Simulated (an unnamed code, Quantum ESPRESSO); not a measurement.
# Band offsets of the GaAs/ZnSe(110) superlattice, 5 + 5 layers, a = 5.63 Å, part 4 of 7

Wanted: the band alignment of the GaAs/ZnSe(110) superlattice, 5 + 5 layers, a = 5.63 Å.

Quantum ESPRESSO 7.5; plane-wave DFT, LDA, GBRV ultrasoft pseudopotentials; cross-check by the unnamed code with PAW datasets.

So far. Step 3 (SCF with pw.x of bulk GaAs): The run needed 9 iterations to bring the estimated error under 1e-07 Ry.

## Step 8: Bands along a path of bulk ZnSe

b.bands.in reads:

```
&control
  prefix = 'b.bands'
  outdir = './out'
  pseudo_dir = './pseudo'
  calculation = 'bands'
/
&system
  ibrav = 0
  nat = 4
  ntyp = 2
  ecutwfc = 40
  ecutrho = 200
  occupations = 'smearing'
  smearing = 'fd'
  degauss = 0.002
  nbnd = 34
/
&electrons
  conv_thr = 1e-07
  mixing_beta = 0.5
  electron_maxstep = 120
/
ATOMIC_SPECIES
  Zn  65.3800  zn_lda_v1.uspp.F.UPF
  Se  78.9710  se_lda_v1.uspp.F.UPF
CELL_PARAMETERS angstrom
  5.63000000000000 0.00000000000000 0.00000000000000
  0.00000000000000 3.98101117808026 0.00000000000000
  0.00000000000000 0.00000000000000 3.98101117808026
ATOMIC_POSITIONS crystal
  Zn  0.000000000000 0.000000000000 0.000000000000
  Se  0.250000000000 0.500000000000 0.000000000000
  Zn  0.500000000000 0.500000000000 0.500000000000
  Se  0.750000000000 0.000000000000 0.500000000000
K_POINTS crystal_b
6
  0.0000000000 0.0000000000 0.0000000000 20
  1.0000000000 0.0000000000 0.0000000000 1
  0.0000000000 0.0000000000 0.0000000000 20
  0.5000000000 0.0000000000 0.5000000000 1
  0.0000000000 0.0000000000 0.0000000000 20
  0.0000000000 0.5000000000 0.5000000000 1
```

Command:

```sh
$ cp -r out/b.save out/b.bands.save
$ cp out/b.xml out/b.bands.xml
$ OMP_NUM_THREADS=1 mpirun -n 4 pw.x -nk 4 -in b.bands.in > b.bands.out
```

The log of the run:

```text
[banner, memory and clock lines left out]
Program PWSCF v.7.5 starts

          URL

     Atomic positions and unit cell read from directory:
     ./out/b.bands.save/

     Found identity + (  0.5000 -0.5000 -0.5000) symmetry
     This is a supercell, fractional translations are disabled
     Message from routine setup:
     using ibrav=0 with symmetry is DISCOURAGED, use correct ibrav instead

     G-vector sticks info

     bravais-lattice index     =            0
     lattice parameter (alat)  =      10.6392  a.u.
     unit-cell volume          =     602.1321 (a.u.)^3
     number of atoms/cell      =            4
     number of atomic types    =            2
     number of electrons       =        52.00
     number of Kohn-Sham states=           34
     kinetic-energy cutoff     =      40.0000  Ry
     charge density cutoff     =     200.0000  Ry
     Exchange-correlation= SLA  PZ   NOGX NOGC
                           (   1   1   0   0   0   0   0)

     celldm(1)=  10.639158  celldm(2)=   0.000000  celldm(3)=   0.000000
     celldm(4)=   0.000000  celldm(5)=   0.000000  celldm(6)=   0.000000

     crystal axes: (cart. coord. in units of alat)
               a(1) = (   1.000000   0.000000   0.000000 )
               a(2) = (   0.000000   0.707107   0.000000 )
               a(3) = (   0.000000   0.000000   0.707107 )

     reciprocal axes: (cart. coord. in units 2 pi/alat)
               b(1) = (  1.000000  0.000000  0.000000 )
               b(2) = (  0.000000  1.414214  0.000000 )
               b(3) = (  0.000000  0.000000  1.414214 )

     PseudoPot. # 1 for Zn read from file:
     ./pseudo/zn_lda_v1.uspp.F.UPF
     Pseudo is Ultrasoft, Zval = 20.0
     Generated by new atomic code, or converted to UPF format
     Using radial grid of  943 points,  6 beta functions with:
                l(1) =   0
                l(2) =   0
                l(3) =   1
                l(4) =   1
                l(5) =   2
                l(6) =   2
     Q(r) pseudized with  8 coefficients,  rinner =    1.100   1.100   1.100
                                                       1.100   1.100

     PseudoPot. # 2 for Se read from file:
     ./pseudo/se_lda_v1.uspp.F.UPF
     Pseudo is Ultrasoft + core correction, Zval =  6.0
     Generated by new atomic code, or converted to UPF format
     Using radial grid of  877 points,  6 beta functions with:
                l(1) =   0
                l(2) =   0
                l(3) =   1
                l(4) =   1
                l(5) =   2
                l(6) =   2
     Q(r) pseudized with  8 coefficients,  rinner =    1.300   1.300   1.300
                                                       1.300   1.300

     atomic species   valence    mass     pseudopotential
     Zn               20.00    65.38000     Zn( 1.00)
     Se                6.00    78.97100     Se( 1.00)

      8 Sym. Ops. (no inversion) found

   Cartesian axes

     site n.     atom                  positions (alat units)
         1        Zn     tau(   1) = (   0.0000000   0.0000000   0.0000000  )
         2        Se     tau(   2) = (   0.2500000   0.3535534   0.0000000  )
         3        Zn     tau(   3) = (   0.5000000   0.3535534   0.3535534  )
         4        Se     tau(   4) = (   0.7500000   0.0000000   0.3535534  )

     number of k points=    63  Fermi-Dirac smearing, width (Ry)=  0.0020
                       cart. coord. in units 2pi/alat
        k(    1) = (   0.0000000   0.0000000   0.0000000), wk =   0.0317460
        k(    2) = (   0.0500000   0.0000000   0.0000000), wk =   0.0317460
        k(    3) = (   0.1000000   0.0000000   0.0000000), wk =   0.0317460
        k(    4) = (   0.1500000   0.0000000   0.0000000), wk =   0.0317460
        k(    5) = (   0.2000000   0.0000000   0.0000000), wk =   0.0317460
        k(    6) = (   0.2500000   0.0000000   0.0000000), wk =   0.0317460
        k(    7) = (   0.3000000   0.0000000   0.0000000), wk =   0.0317460
        k(    8) = (   0.3500000   0.0000000   0.0000000), wk =   0.0317460
        k(    9) = (   0.4000000   0.0000000   0.0000000), wk =   0.0317460
        k(   10) = (   0.4500000   0.0000000   0.0000000), wk =   0.0317460
        k(   11) = (   0.5000000   0.0000000   0.0000000), wk =   0.0317460
        k(   12) = (   0.5500000   0.0000000   0.0000000), wk =   0.0317460
        k(   13) = (   0.6000000   0.0000000   0.0000000), wk =   0.0317460
        k(   14) = (   0.6500000   0.0000000   0.0000000), wk =   0.0317460
        k(   15) = (   0.7000000   0.0000000   0.0000000), wk =   0.0317460
        k(   16) = (   0.7500000   0.0000000   0.0000000), wk =   0.0317460
        k(   17) = (   0.8000000   0.0000000   0.0000000), wk =   0.0317460
        k(   18) = (   0.8500000   0.0000000   0.0000000), wk =   0.0317460
        k(   19) = (   0.9000000   0.0000000   0.0000000), wk =   0.0317460
        k(   20) = (   0.9500000   0.0000000   0.0000000), wk =   0.0317460
        k(   21) = (   1.0000000   0.0000000   0.0000000), wk =   0.0317460
        k(   22) = (   0.0000000   0.0000000   0.0000000), wk =   0.0317460
        k(   23) = (   0.0250000   0.0000000   0.0353553), wk =   0.0317460
        k(   24) = (   0.0500000   0.0000000   0.0707107), wk =   0.0317460
        k(   25) = (   0.0750000   0.0000000   0.1060660), wk =   0.0317460
        k(   26) = (   0.1000000   0.0000000   0.1414214), wk =   0.0317460
        k(   27) = (   0.1250000   0.0000000   0.1767767), wk =   0.0317460
        k(   28) = (   0.1500000   0.0000000   0.2121320), wk =   0.0317460
        k(   29) = (   0.1750000   0.0000000   0.2474874), wk =   0.0317460
        k(   30) = (   0.2000000   0.0000000   0.2828427), wk =   0.0317460
        k(   31) = (   0.2250000   0.0000000   0.3181981), wk =   0.0317460
        k(   32) = (   0.2500000   0.0000000   0.3535534), wk =   0.0317460
        k(   33) = (   0.2750000   0.0000000   0.3889087), wk =   0.0317460
        k(   34) = (   0.3000000   0.0000000   0.4242641), wk =   0.0317460
        k(   35) = (   0.3250000   0.0000000   0.4596194), wk =   0.0317460
        k(   36) = (   0.3500000   0.0000000   0.4949747), wk =   0.0317460
        k(   37) = (   0.3750000   0.0000000   0.5303301), wk =   0.0317460
        k(   38) = (   0.4000000   0.0000000   0.5656854), wk =   0.0317460
        k(   39) = (   0.4250000   0.0000000   0.6010408), wk =   0.0317460
        k(   40) = (   0.4500000   0.0000000   0.6363961), wk =   0.0317460
        k(   41) = (   0.4750000   0.0000000   0.6717514), wk =   0.0317460
        k(   42) = (   0.5000000   0.0000000   0.7071068), wk =   0.0317460
        k(   43) = (   0.0000000   0.0000000   0.0000000), wk =   0.0317460
[...]
14.6942  14.6942

          k = 0.0000 0.0000 0.0000 (  2541 PWs)   bands (ev):

  -118.2058-118.2058 -72.8375 -72.8374 -72.8374 -72.8373 -72.8373 -72.8373
    -7.1572  -6.0479  -0.4285  -0.4285  -0.4285  -0.4059  -0.1675  -0.1675
    -0.0474  -0.0473   0.0032   0.1362   1.3788   4.0201   4.0201   6.3002
     6.3003   6.3003   7.4039   9.0630   9.6163  11.9987  11.9987  11.9987
    16.0013  16.9401

          k = 0.0000 0.0354 0.0354 (  2549 PWs)   bands (ev):

  -118.2058-118.2058 -72.8375 -72.8374 -72.8374 -72.8373 -72.8373 -72.8373
    -7.1514  -6.0477  -0.4290  -0.4273  -0.4272  -0.4035  -0.1691  -0.1669
    -0.0479  -0.0471   0.0025   0.1397   1.3801   4.0038   4.0056   6.1764
     6.2796   6.2797   7.5339   9.1036   9.6549  11.9563  12.0288  12.0289
    16.0638  16.8491

          k = 0.0000 0.0707 0.0707 (  2561 PWs)   bands (ev):

  -118.2058-118.2058 -72.8375 -72.8374 -72.8374 -72.8373 -72.8373 -72.8373
    -7.1342  -6.0474  -0.4305  -0.4235  -0.4235  -0.3965  -0.1736  -0.1650
    -0.0495  -0.0461   0.0002   0.1497   1.3838   3.9572   3.9642   5.9014
     6.2194   6.2196   7.8263   9.2233   9.7682  11.8371  12.1178  12.1178
    16.2387  16.6203

          k = 0.0000 0.1061 0.1061 (  2575 PWs)   bands (ev):

  -118.2058-118.2058 -72.8375 -72.8374 -72.8374 -72.8373 -72.8373 -72.8373
    -7.1057  -6.0468  -0.4328  -0.4173  -0.4173  -0.3856  -0.1802  -0.1616
    -0.0521  -0.0446  -0.0036   0.1649   1.3899   3.8860   3.9015   5.5767
     6.1240   6.1241   8.1777   9.4162   9.9501  11.6600  12.2613  12.2613
    16.3053  16.4373

          k = 0.0000 0.1414 0.1414 (  2593 PWs)   bands (ev):

  -118.2058-118.2058 -72.8375 -72.8374 -72.8374 -72.8373 -72.8373 -72.8373
    -7.0665  -6.0460  -0.4357  -0.4087  -0.4087  -0.3718  -0.1878  -0.1565
    -0.0555  -0.0425  -0.0092   0.1835   1.3980   3.7987   3.8255   5.2385
     5.9993   5.9994   8.5476   9.6740  10.1910  11.4458  12.4533  12.4533
    15.9319  16.0274

          k = 0.0000 0.1768 0.1768 (  2589 PWs)   bands (ev):

  -118.2058-118.2058 -72.8375 -72.8374 -72.8374 -72.8373 -72.8373 -72.8373
    -7.0170  -6.0452  -0.4388  -0.3977  -0.3977  -0.3567  -0.1956  -0.1493
    -0.0596  -0.0400  -0.0165   0.2038   1.4076   3.7044   3.7444   4.8996
     5.8521   5.8522   8.9167   9.9870  10.4797  11.2120  12.6870  12.6870
    15.4469  15.5206

          k = 0.0000 0.2121 0.2121 (  2587 PWs)   bands (ev):

  -118.2058-118.2058 -72.8375 -72.8374 -72.8374 -72.8373 -72.8373 -72.8373
    -6.9581  -6.0444  -0.4420  -0.3846  -0.3846  -0.3418  -0.2027  -0.1398
    -0.0640  -0.0369  -0.0257   0.2237   1.4179   3.6124   3.6664   4.5649
     5.6891   5.6893   9.2704  10.3445  10.8023  10.9713  12.9558  12.9558
    14.8622  15.0908

          k = 0.0000 0.2475 0.2475 (  2581 PWs)   bands (ev):

  -118.2058-118.2058 -72.8375 -72.8374 -72.8374 -72.8373 -72.8373 -72.8373
    -6.8908  -6.0436  -0.4446  -0.3695  -0.3695  -0.3288  -0.2087  -0.1277
    -0.0685  -0.0370  -0.0336   0.2416   1.4278   3.5309   3.5982   4.2372
     5.5165   5.5167   9.5928  10.7325  10.7331  11.1408  13.2537  13.2537
    14.2936  14.6651

          k = 0.0000 0.2828 0.2828 (  2581 PWs)   bands (ev):

  -118.2058-118.2058 -72.8375 -72.8374 -72.8374 -72.8374 -72.8374 -72.8373
    -6.8163  -6.0430  -0.4463  -0.3525  -0.3525  -0.3188  -0.2132  -0.1134
    -0.0723  -0.0502  -0.0299   0.2556   1.4363   3.4671   3.5455   3.9176
     5.3396   5.3397   9.8654  10.5015  11.1305  11.4664  13.5757  13.5757
    13.7665  14.2751

          k = 0.0000 0.3182 0.3182 (  2569 PWs)   bands (ev):

  -118.2058-118.2058 -72.8375 -72.8374 -72.8374 -72.8374 -72.8374 -72.8373
    -6.7359  -6.0427  -0.4468  -0.3341  -0.3340  -0.3126  -0.2160  -0.0976
    -0.0750  -0.0650  -0.0260   0.2647   1.4419   3.4265   3.5123   3.6073
     5.1628   5.1630  10.0688  10.2826  11.4828  11.7258  13.3361  13.9174
    13.9174  13.9763

          k = 0.0000 0.3536 0.3536 (  2555 PWs)   bands (ev):

  -118.2058-118.2058 -72.8375 -72.8374 -72.8374 -72.8374 -72.8374 -72.8373
    -6.6513  -6.0425  -0.4457  -0.3144  -0.3144  -0.3105  -0.2170  -0.0822
    -0.0800  -0.0756  -0.0221   0.2678   1.4439   3.3070   3.4125   3.5009
     4.9901   4.9902  10.0761  10.1915  11.6463  11.8312  13.1465  13.8577
    14.2753  14.2753

          k = 0.0000 0.3889 0.3889 (  2553 PWs)   bands (ev):

  -118.2058-118.2058 -72.8375 -72.8375 -72.8374 -72.8374 -72.8374 -72.8373
    -6.5644  -6.0427  -0.4429  -0.3126  -0.2940  -0.2939  -0.2160  -0.0976
    -0.0731  -0.0650  -0.0181   0.2646   1.4419   3.0178   3.4265   3.5123
     4.8247   4.8248   9.8886  10.2283  11.4828  11.7258  13.3361  13.9764
    14.5373  14.6463

          k = 0.0000 0.4243 0.4243 (  2557 PWs)   bands (ev):

  -118.2058-118.2058 -72.8375 -72.8374 -72.8374 -72.8374 -72.8374 -72.8373
    -6.4773  -6.0430  -0.4385  -0.3188  -0.2732  -0.2732  -0.2132  -0.1134
    -0.0663  -0.0502  -0.0143   0.2556   1.4363   2.7410   3.4671   3.5455
     4.6693   4.6694   9.7183  10.1968  11.1305  11.4664  13.7665  14.2751
    14.7406  15.0275

          k = 0.0000 0.4596 0.4596 (  2561 PWs)   bands (ev):

  -118.2058-118.2058 -72.8375 -72.8375 -72.8374 -72.8374 -72.8374 -72.8374
    -6.3921  -6.0436  -0.4329  -0.3288  -0.2527  -0.2527  -0.2087  -0.1277
    -0.0539  -0.0370  -0.0106   0.2415   1.4279   2.4784   3.5309   3.5983
     4.5264   4.5265   9.5665  10.1194  10.7331  11.1407  14.2935  14.6651
    15.0238  15.4158

          k = 0.0000 0.4950 0.4950 (  2563 PWs)   bands (ev):

  -118.2058-118.2058 -72.8375 -72.8375 -72.8374 -72.8374 -72.8374 -72.8374
    -6.3113  -6.0444  -0.4267  -0.3418  -0.2331  -0.2330  -0.2027  -0.1398
    -0.0347  -0.0258  -0.0072   0.2237   1.4179   2.2322   3.6123   3.6664
     4.3981   4.3982   9.4340  10.0188  10.3445  10.8022  14.8622  15.0909
    15.3585  15.8074

          k = 0.0000 0.5303 0.5303 (  2572 PWs)   bands (ev):

  -118.2058-118.2058 -72.8375 -72.8375 -72.8374 -72.8374 -72.8374 -72.8374
    -6.2374  -6.0452  -0.4206  -0.3567  -0.2149  -0.2149  -0.1956  -0.1493
    -0.0165  -0.0081  -0.0042   0.2038   1.4076   2.0058   3.7043   3.7444
     4.2862   4.2863   9.3212   9.9128   9.9870  10.4796  15.4469  15.5206
    15.7180  16.1968

          k = 0.0000 0.5657 0.5657 (  2584 PWs)   bands (ev):

  -118.2058-118.2058 -72.8375 -72.8375 -72.8374 -72.8374 -72.8374 -72.8374
    -6.1729  -6.0460  -0.4153  -0.3718  -0.1989  -0.1989  -0.1878  -0.1565
    -0.0092  -0.0016   0.0252   0.1835   1.3981   1.8033   3.7986   3.8255
     4.1923   4.1924   9.2286   9.6740   9.8139  10.1910  15.9320  16.0273
    16.0773  16.5752

          k = 0.0000 0.6010 0.6010 (  2566 PWs)   bands (ev):

  -118.2058-118.2058 -72.8375 -72.8375 -72.8374 -72.8374 -72.8374 -72.8374
    -6.1198  -6.0468  -0.4111  -0.3855  -0.1856  -0.1856  -0.1802  -0.1616
    -0.0037   0.0004   0.0626   0.1648   1.3900   1.6308   3.8859   3.9015
     4.1178   4.1179   9.1563   9.4162   9.7306   9.9501  16.3053  16.4103
    16.5772  16.9281

          k = 0.0000 0.6364 0.6364 (  2560 PWs)   bands (ev):

  -118.2058-118.2058 -72.8375 -72.8375 -72.8374 -72.8374 -72.8374 -72.8374
    -6.0804  -6.0474  -0.4081  -0.3965  -0.1757  -0.1757  -0.1736  -0.1650
     0.0002   0.0019   0.0988   0.1497   1.3839   1.4962   3.9571   3.9642
     4.0637   4.0638   9.1045   9.2233   9.6680   9.7682  16.6203  16.6870
    17.0550  17.2304

          k = 0.0000 0.6718 0.6718 (  2576 PWs)   bands (ev):

  -118.2058-118.2058 -72.8375 -72.8375 -72.8374 -72.8374 -72.8374 -72.8374
    -6.0561  -6.0478  -0.4064  -0.4035  -0.1696  -0.1696  -0.1691  -0.1669
     0.0024   0.0029   0.1260   0.1397   1.3801   1.4092   4.0037   4.0056
     4.0310   4.0311   9.0734   9.1037   9.6294   9.6549  16.8492  16.8737
    17.3957  17.4436

          k = 0.0000 0.7071 0.7071 (  2596 PWs)   bands (ev):

  -118.2058-118.2058 -72.8375 -72.8375 -72.8374 -72.8374 -72.8374 -72.8374
    -6.0479  -6.0479  -0.4059  -0.4059  -0.1675  -0.1675  -0.1675  -0.1675
     0.0032   0.0032   0.1362   0.1362   1.3789   1.3789   4.0200   4.0200
     4.0201   4.0201   9.0631   9.0631   9.6163   9.6163  16.9402  16.9402
    17.5221  17.5222

     XML data file, pseudopotentials, collected wavefunctions

```

This step gave:

```
valence top, on the run's zero       : 6.300 eV
conduction bottom, on the run's zero : 7.404 eV
gap by band count                    : 1.104 eV
```

Band numbers count within the set of bands kept for display; the cell holds two formula units, so the X point along 001 folds onto the zone centre. The electronic bands at the labelled points (eV, zero at the Fermi level, which the smearing puts inside the gap; v1 is the highest filled band, c1 the lowest empty one):

| point | v4 | v3 | v2 | v1 | c1 | c2 | c3 | c4 |
| --- | --- | --- | --- | --- | --- | --- | --- | --- |
| L | -1.48 | -1.48 | -1.48 | -1.48 | 1.80 | 1.80 | 5.71 | 5.71 |
| halfway | -3.14 | -2.24 | -1.08 | -1.08 | 2.02 | 3.02 | 4.93 | 5.77 |
| Γ | -2.86 | -0.58 | -0.58 | -0.58 | 0.53 | 2.19 | 2.74 | 5.12 |
| halfway | -3.46 | -3.38 | -1.89 | -1.89 | 3.20 | 3.32 | 4.77 | 4.95 |
| X | -2.86 | -2.86 | -2.86 | -2.86 | 2.19 | 2.19 | 2.74 | 2.74 |

## Step 9: Electrostatic potential of bulk ZnSe

b.pot.in reads:

```
&inputpp
  prefix = 'b'
  outdir = './out'
  filplot = 'b.pot.dat'
  plot_num = 11
/
```

Command:

```sh
$ OMP_NUM_THREADS=1 mpirun -n 4 pp.x -in b.pot.in > b.pot.out
```

## Step 10: Planar and running averages of bulk ZnSe

b.avg.in reads:

```
1
b.pot.dat
1.0
40
3
7.5230208256
```

Command:

```sh
$ OMP_NUM_THREADS=1 average.x < b.avg.in > b.avg.out
```

Read from the output:

```
average.x's running mean over the crystal, on the run's own zero                  : 2.844 eV
mean potential by an exact Fourier window over the crystal, on the run's own zero : 2.844 eV
```

[end of part 4 of 7]

[Logs are printed without paths, hosts, clocks, repeated set-up lines and the standing remarks that a program may print on its own settings, such as how far it seeks lower states.]

[Hosts, paths, dates, database ids (printed as entryN), source tags and the programs' standing remarks are cut or masked in the printed files.]

[Maps of the electrostatic potential energy from the unnamed code leave out the sawtooth potential of an applied field or a dipole correction, so their vacuum need not be flat; planar profiles and work functions include it.]
